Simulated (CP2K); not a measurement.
# Inner-shell spectrum of thioanisole, part 3 of 3

Wanted: line positions and strengths at the C K edge of thioanisole.

CP2K 2026.2; core excitations of thioanisole by linear-response TDDFT with core-valence separation.

So far. Step 2 (Geometry): The optimisation converged. Bond lengths (Å): C1–S2 1.806, S2–C3 1.765, C3–C4 1.404, C3–C8 1.409, C4–C5 1.400, C5–C6 1.396, C6–C7 1.401, C7–C8 1.393, C–H 1.088 to 1.098. Step 4 (GW2X correction, C K edge): Against PBEh(45%) in aug-cc-pVDZ, the leading lines move by +5.92 eV (C1, to 289.92), +5.08 eV (C3, to 287.36), +5.52 eV (C4, to 287.10), +5.78 eV (C5, to 287.16) and +5.69 eV (C6, to 287.17).

## Step 6: GW2X on another functional, C K edge

Level of this step: core excitations by linear-response TDDFT with core-valence separation, all-electron GAPW, PBE0, GW2X correction of the core level (CP2K).

Changed: functional from PBEh(45%) to PBE0 and GW2X switched on. The orbitals of the earlier run with this functional and basis are copied in, so most of the SCF is skipped.

File run.inp:

```
&GLOBAL
  PROJECT mol
  RUN_TYPE ENERGY
  PRINT_LEVEL LOW
  PREFERRED_DIAG_LIBRARY SCALAPACK
&END GLOBAL
&FORCE_EVAL
  &DFT
    BASIS_SET_FILE_NAME EMSL_BASIS_SETS
    POTENTIAL_FILE_NAME POTENTIAL
    AUTO_BASIS RI_XAS MEDIUM
    CHARGE 0
    &MGRID
      CUTOFF 300
      REL_CUTOFF 50
      NGRIDS 5
    &END MGRID
    &QS
      METHOD GAPW
    &END QS
    &POISSON
      PERIODIC NONE
      PSOLVER WAVELET
    &END POISSON
    &SCF
      SCF_GUESS RESTART
      EPS_SCF 1.0E-07
      MAX_SCF 60
    &END SCF
    &XC
      &XC_FUNCTIONAL
        &HYB_GGA_XC_PBEH
        &END HYB_GGA_XC_PBEH
      &END XC_FUNCTIONAL
      &HF
        FRACTION 0.25
        &MEMORY
          MAX_MEMORY 6000
        &END MEMORY
      &END HF
    &END XC
    &XAS_TDP
      &DONOR_STATES
        DEFINE_EXCITED BY_INDEX
        ATOM_LIST 1 3 4 5 6
        STATE_TYPES 1s 1s 1s 1s 1s
        N_SEARCH 12
        LOCALIZE
      &END DONOR_STATES
      TAMM_DANCOFF T
      N_EXCITED 30
      GRID C 150 200
      &KERNEL
        RI_REGION 3
        &XC_FUNCTIONAL
          &HYB_GGA_XC_PBEH
          &END HYB_GGA_XC_PBEH
        &END XC_FUNCTIONAL
        &EXACT_EXCHANGE
          FRACTION 0.25
        &END EXACT_EXCHANGE
      &END KERNEL
      &GW2X
      &END GW2X
    &END XAS_TDP
    &LOCALIZE
    &END LOCALIZE
  &END DFT
  &SUBSYS
    &CELL
      ABC 16 16 16
      PERIODIC NONE
    &END CELL
    &TOPOLOGY
      &CENTER_COORDINATES
      &END CENTER_COORDINATES
    &END TOPOLOGY
    &COORD
      C    -2.799745   -0.870042   -0.369558
      S    -1.999019    0.705019   -0.743372
      C    -0.325014    0.449297   -0.245566
      C     0.184733   -0.752746    0.271451
      C     1.533698   -0.841727    0.635355
      C     2.387137    0.254110    0.491691
      C     1.878829    1.453734   -0.022305
      C     0.538237    1.554372   -0.387922
      H    -3.852777   -0.737941   -0.647127
      H    -2.377911   -1.691270   -0.963188
      H    -2.743427   -1.108447    0.700448
      H    -0.457177   -1.622724    0.394716
      H     1.914724   -1.781672    1.035737
      H     3.435776    0.177313    0.776008
      H     2.530949    2.319773   -0.139246
      H     0.150988    2.492952   -0.787123
    &END COORD
    &KIND C
      BASIS_SET aug-cc-pVDZ
      POTENTIAL ALL
    &END KIND
    &KIND S
      BASIS_SET aug-cc-pVDZ
      POTENTIAL ALL
    &END KIND
    &KIND H
      BASIS_SET aug-cc-pVDZ
      POTENTIAL ALL
    &END KIND
  &END SUBSYS
&END FORCE_EVAL
```

Started as:

```sh
OMP_NUM_THREADS=2 cp2k.psmp -i run.inp -o run.out
```

Numbers of over 12 decimals in the logs are rounded to 6 here.

What it wrote:

```text
 [... SCF ...]
 Total energy:                                              -669.317364
 [...]
  # Start of calculations for donor state of type 1s for atom   4 of kind C
    The following localized MO(s) have been associated with the donor state(s)
    based on the overlap with the components of a minimal STO basis:
                                             Spin   MO index     overlap(sum)
                                                1          5          0.96983
[...]
4                        0.000013
      Final GW2X shift for this donor MO (eV):  12.364877
    Calculations done:
    First singlet XAS excitation energy (eV):                289.072936
    Ionization potentials for XPS (GW2X):                    292.007456
  !===========================================================================!
  !     End of TDDFPT driven X-rays absorption spectroscopy calculations      !
  !===========================================================================!
 ENERGY| Total FORCE_EVAL ( QS ) energy [hartree]           -667.257727
```

It took 88 s on 2 threads of Arm Neoverse V1, shared host; peak memory 4.6 GiB.

The closing ENERGY line (-667.258 Ha) differs from the SCF total energy (-669.317 Ha); it is printed after the GW2X step and isn't used here.

Against PBEh(45%) in aug-cc-pVDZ, the leading lines move by +6.79 eV (C3, to 289.07), +7.11 eV (C4, to 288.69), +7.46 eV (C5, to 288.84) and +7.29 eV (C6, to 288.77). For C1 the rule picks another line of the list in the two runs, so no shift is given. The next line of C3 over the strength cut lies 1.79 eV higher, against 2.54.

```
atom  GW2X shift (eV)  core ionisation energy (eV)  leading line (eV)  term value (eV)
  C1            13.10                       292.52             291.57             0.95
  C3            12.36                       292.01             289.07             2.94
  C4            12.79                       291.56             288.69             2.87
  C5            13.06                       291.83             288.84             2.99
  C6            12.94                       291.55             288.77             2.78
```

## Step 7: Another basis, C K edge

Changed: basis from aug-cc-pVDZ to aug-pc-1.

File run.inp:

```
&GLOBAL
  PROJECT mol
  RUN_TYPE ENERGY
  PRINT_LEVEL LOW
  PREFERRED_DIAG_LIBRARY SCALAPACK
&END GLOBAL
&FORCE_EVAL
  &DFT
    BASIS_SET_FILE_NAME EMSL_BASIS_SETS
    POTENTIAL_FILE_NAME POTENTIAL
    AUTO_BASIS RI_XAS MEDIUM
    CHARGE 0
    &MGRID
      CUTOFF 300
      REL_CUTOFF 50
      NGRIDS 5
    &END MGRID
    &QS
      METHOD GAPW
    &END QS
    &POISSON
      PERIODIC NONE
      PSOLVER WAVELET
    &END POISSON
    &SCF
      SCF_GUESS ATOMIC
      EPS_SCF 1.0E-07
      MAX_SCF 60
    &END SCF
    &XC
      &XC_FUNCTIONAL
        &HYB_GGA_XC_PBEH
          _BETA 0.45
        &END HYB_GGA_XC_PBEH
      &END XC_FUNCTIONAL
      &HF
        FRACTION 0.45
        &MEMORY
          MAX_MEMORY 6000
        &END MEMORY
      &END HF
    &END XC
    &XAS_TDP
      &DONOR_STATES
        DEFINE_EXCITED BY_INDEX
        ATOM_LIST 1 3 4 5 6
        STATE_TYPES 1s 1s 1s 1s 1s
        N_SEARCH 12
        LOCALIZE
      &END DONOR_STATES
      TAMM_DANCOFF T
      N_EXCITED 30
      GRID C 150 200
      &KERNEL
        RI_REGION 3
        &XC_FUNCTIONAL
          &HYB_GGA_XC_PBEH
            _BETA 0.45
          &END HYB_GGA_XC_PBEH
        &END XC_FUNCTIONAL
        &EXACT_EXCHANGE
          FRACTION 0.45
        &END EXACT_EXCHANGE
      &END KERNEL
    &END XAS_TDP
    &LOCALIZE
    &END LOCALIZE
  &END DFT
  &SUBSYS
    &CELL
      ABC 16 16 16
      PERIODIC NONE
    &END CELL
    &TOPOLOGY
      &CENTER_COORDINATES
      &END CENTER_COORDINATES
    &END TOPOLOGY
    &COORD
      C    -2.799745   -0.870042   -0.369558
      S    -1.999019    0.705019   -0.743372
      C    -0.325014    0.449297   -0.245566
      C     0.184733   -0.752746    0.271451
      C     1.533698   -0.841727    0.635355
      C     2.387137    0.254110    0.491691
      C     1.878829    1.453734   -0.022305
      C     0.538237    1.554372   -0.387922
      H    -3.852777   -0.737941   -0.647127
      H    -2.377911   -1.691270   -0.963188
      H    -2.743427   -1.108447    0.700448
      H    -0.457177   -1.622724    0.394716
      H     1.914724   -1.781672    1.035737
      H     3.435776    0.177313    0.776008
      H     2.530949    2.319773   -0.139246
      H     0.150988    2.492952   -0.787123
    &END COORD
    &KIND C
      BASIS_SET aug-pc-1
      POTENTIAL ALL
    &END KIND
    &KIND S
      BASIS_SET aug-pc-1
      POTENTIAL ALL
    &END KIND
    &KIND H
      BASIS_SET aug-pc-1
      POTENTIAL ALL
    &END KIND
  &END SUBSYS
&END FORCE_EVAL
```

What it wrote:

```text
 [... SCF ...]
 Total energy:                                              -669.291798
 [...]
  # Start of calculations for donor state of type 1s for atom   4 of kind C
    The following localized MO(s) have been associated with the donor state(s)
    based on the overlap with the components of a minimal STO basis:
                                             Spin   MO index     overlap(sum)
                                                1          5          0.98537
[...]
Mulliken population analysis retricted to the associated MO(s) yields:
                                                  Spin  MO index     charge
                                                     1         2      0.986
    Calculations done:
    First singlet XAS excitation energy (eV):                282.053529
  !===========================================================================!
  !     End of TDDFPT driven X-rays absorption spectroscopy calculations      !
  !===========================================================================!
 ENERGY| Total FORCE_EVAL ( QS ) energy [hartree]           -669.291798
```

Wall time 3.7 min (2 threads); peak memory 4.3 GiB; 6.6 min of CPU time.

Against PBEh(45%) in aug-cc-pVDZ, the leading lines move by -0.30 eV (C1, to 283.70), -0.23 eV (C3, to 282.05), -0.22 eV (C4, to 281.36), -0.21 eV (C5, to 281.17) and -0.25 eV (C6, to 281.23); the strength of C1's goes from 0.0325 to 0.0340.

```
                    atom  energy (eV)  states  strength, one atom
C1 (bonded to S and 3 H)       283.70       1              0.0340
                               284.42       1              0.0173
                               284.98       1              0.0180
                               285.02       1              0.0234
C3 (bonded to 2 C and S)       282.05       1              0.0586
                               284.56       1              0.0363
                               285.80       1              0.0030
                               286.11       1              0.0017
C4 (bonded to 2 C and H)       281.36       1              0.0522
                               284.09       1              0.0088
                               284.81       1              0.0020
                               285.06       1              0.0035
C5 (bonded to 2 C and H)       281.17       1              0.0554
                               284.01       1              0.0107
                               285.10       1              0.0022
                               285.36       1              0.0018
C6 (bonded to 2 C and H)       281.23       1              0.0533
                               283.87       1              0.0102
                               285.61       1              0.0015
                               285.83       1              0.0027
```

## Step 8: Another input, C K edge

In this try the input is made faulty on purpose, to show what that does.

File run.inp:

```
&GLOBAL
  PROJECT mol
  RUN_TYPE ENERGY
  PRINT_LEVEL LOW
  PREFERRED_DIAG_LIBRARY SCALAPACK
&END GLOBAL
&FORCE_EVAL
  &DFT
    BASIS_SET_FILE_NAME EMSL_BASIS_SETS
    POTENTIAL_FILE_NAME POTENTIAL
    AUTO_BASIS RI_XAS MEDIUM
    CHARGE 0
    &MGRID
      CUTOFF 300
      REL_CUTOFF 50
      NGRIDS 5
    &END MGRID
    &QS
      METHOD GAPW
    &END QS
    &POISSON
      PERIODIC NONE
      PSOLVER WAVELET
    &END POISSON
    &SCF
      SCF_GUESS RESTART
      EPS_SCF 1.0E-07
      MAX_SCF 60
    &END SCF
    &XC
      &XC_FUNCTIONAL
        &HYB_GGA_XC_PBEH
          _BETA 0.45
        &END HYB_GGA_XC_PBEH
      &END XC_FUNCTIONAL
      &HF
        FRACTION 0.45
        &MEMORY
          MAX_MEMORY 6000
        &END MEMORY
      &END HF
    &END XC
    &XAS_TDP
      &DONOR_STATES
        DEFINE_EXCITED BY_INDEX
        ATOM_LIST 1 3 4 5 6
        STATE_TYPES 1s 1s 1s 1s 1s
        N_SEARCH 12
      &END DONOR_STATES
      TAMM_DANCOFF T
      N_EXCITED 30
      GRID C 150 200
      &KERNEL
        RI_REGION 3
        &XC_FUNCTIONAL
          &HYB_GGA_XC_PBEH
            _BETA 0.45
          &END HYB_GGA_XC_PBEH
        &END XC_FUNCTIONAL
        &EXACT_EXCHANGE
          FRACTION 0.45
        &END EXACT_EXCHANGE
      &END KERNEL
    &END XAS_TDP
  &END DFT
  &SUBSYS
    &CELL
      ABC 16 16 16
      PERIODIC NONE
    &END CELL
    &TOPOLOGY
      &CENTER_COORDINATES
      &END CENTER_COORDINATES
    &END TOPOLOGY
    &COORD
      C    -2.799745   -0.870042   -0.369558
      S    -1.999019    0.705019   -0.743372
      C    -0.325014    0.449297   -0.245566
      C     0.184733   -0.752746    0.271451
      C     1.533698   -0.841727    0.635355
      C     2.387137    0.254110    0.491691
      C     1.878829    1.453734   -0.022305
      C     0.538237    1.554372   -0.387922
      H    -3.852777   -0.737941   -0.647127
      H    -2.377911   -1.691270   -0.963188
      H    -2.743427   -1.108447    0.700448
      H    -0.457177   -1.622724    0.394716
      H     1.914724   -1.781672    1.035737
      H     3.435776    0.177313    0.776008
      H     2.530949    2.319773   -0.139246
      H     0.150988    2.492952   -0.787123
    &END COORD
    &KIND C
      BASIS_SET aug-cc-pVDZ
      POTENTIAL ALL
    &END KIND
    &KIND S
      BASIS_SET aug-cc-pVDZ
      POTENTIAL ALL
    &END KIND
    &KIND H
      BASIS_SET aug-cc-pVDZ
      POTENTIAL ALL
    &END KIND
  &END SUBSYS
&END FORCE_EVAL
```

What it wrote:

```text
 [... SCF ...]
 Total energy:                                              -669.376147
 [...]
  # Start of calculations for donor state of type 1s for atom   4 of kind C
    The following canonical MO(s) have been associated with the donor state(s)
    based on the overlap with the components of a minimal STO basis:
                                             Spin   MO index     overlap(sum)
                                                1          5          0.75658
[...]
Mulliken population analysis retricted to the associated MO(s) yields:
                                                  Spin  MO index     charge
                                                     1         2      0.970
    Calculations done:
    First singlet XAS excitation energy (eV):                282.283913
  !===========================================================================!
  !     End of TDDFPT driven X-rays absorption spectroscopy calculations      !
  !===========================================================================!
 ENERGY| Total FORCE_EVAL ( QS ) energy [hartree]           -669.376147
```

Run time: 78 s. Hardware: 2 threads; peak memory 4.3 GiB.

The input has a fault: the core orbitals of equivalent atoms are not localised. Against PBEh(45%) in aug-cc-pVDZ, the leading lines move by 0.00 eV (C1, to 284.00), 0.00 eV (C3, to 282.28), +2.11 eV (C4, to 283.69), +1.28 eV (C5, to 282.66) and +0.04 eV (C6, to 281.52).

The donor orbital has only 60 % of its charge on the excited atom.

```
                    atom  energy (eV)  states  strength, one atom
C1 (bonded to S and 3 H)       284.00       1              0.0325
                               284.68       1              0.0169
                               285.22       1              0.0171
                               285.29       1              0.0233
C3 (bonded to 2 C and S)       282.28       1              0.0552
                               284.82       1              0.0357
                               286.07       1              0.0029
                               286.39       1              0.0017
C4 (bonded to 2 C and H)       283.69       1              0.0214
                               284.53       1              0.0026
                               287.15       1              0.0018
                               287.73       1              0.0043
C5 (bonded to 2 C and H)       282.66       1              0.0188
                               284.14       1              0.0028
                               284.87       1              0.0062
                               285.74       1              0.0018
C6 (bonded to 2 C and H)       281.52       1              0.0560
                               284.16       1              0.0095
                               285.55       1              0.0015
                               286.26       1              0.0038
```

## Step 9: The C K edge level by level

```
           level  exact exchange (%)  C1 (eV)  C3 (eV)  C4 (eV)  C5 (eV)  C6 (eV)
            PBE0                  25  278.47*   276.71   275.91   275.78   275.83
       PBEh(45%)                  45   284.00   282.28   281.58   281.38   281.48
     PBE0 + GW2X                  25  291.57*   289.07   288.69   288.84   288.77
PBEh(45%) + GW2X                  45   289.92   287.36   287.10   287.16   287.17
```

Leading lines; a star marks one with a weaker line over the strength cut below it.

## Step 10: Results

```json
{
 "C 1s ionisation energy, PBEh(45%) + GW2X": "C1 292.73, C3 292.16, C4 291.70, C5 291.98 and C6 291.71 eV",
 "C K edge, leading lines, PBEh(45%) + GW2X": "C1 289.92 eV, C3 287.36 eV, C4 287.10 eV, C5 287.16 eV and C6 287.17 eV"
}
```

What this shows: At PBEh(45%) + GW2X the leading lines run from C4 (bonded to 2 C and H) to C1 (bonded to S and 3 H) over 2.82 eV. Lines are vertical, at one geometry, with no vibrational structure. GW2X ionisation energies and lines can be off by 1 to 2 eV either way, and a good line position may hide errors that cancel. Atoms with the same bonds but other surroundings in this conformer are left out. These values hold no scalar relativity, about 0.1 eV for C 1s. Rydberg lines, and the discretised continuum above threshold, depend on the basis and the box.

[Banner, clock and machine lines of the logs are left out without a mark of their own.]

[Logs are printed without paths, hosts, clocks, repeated set-up lines and the standing remarks that a program may print on its own settings, such as how far it seeks lower states.]

[Hosts, paths, dates, database ids (printed as entryN), source tags and the programs' standing remarks are cut or masked in the printed files.]
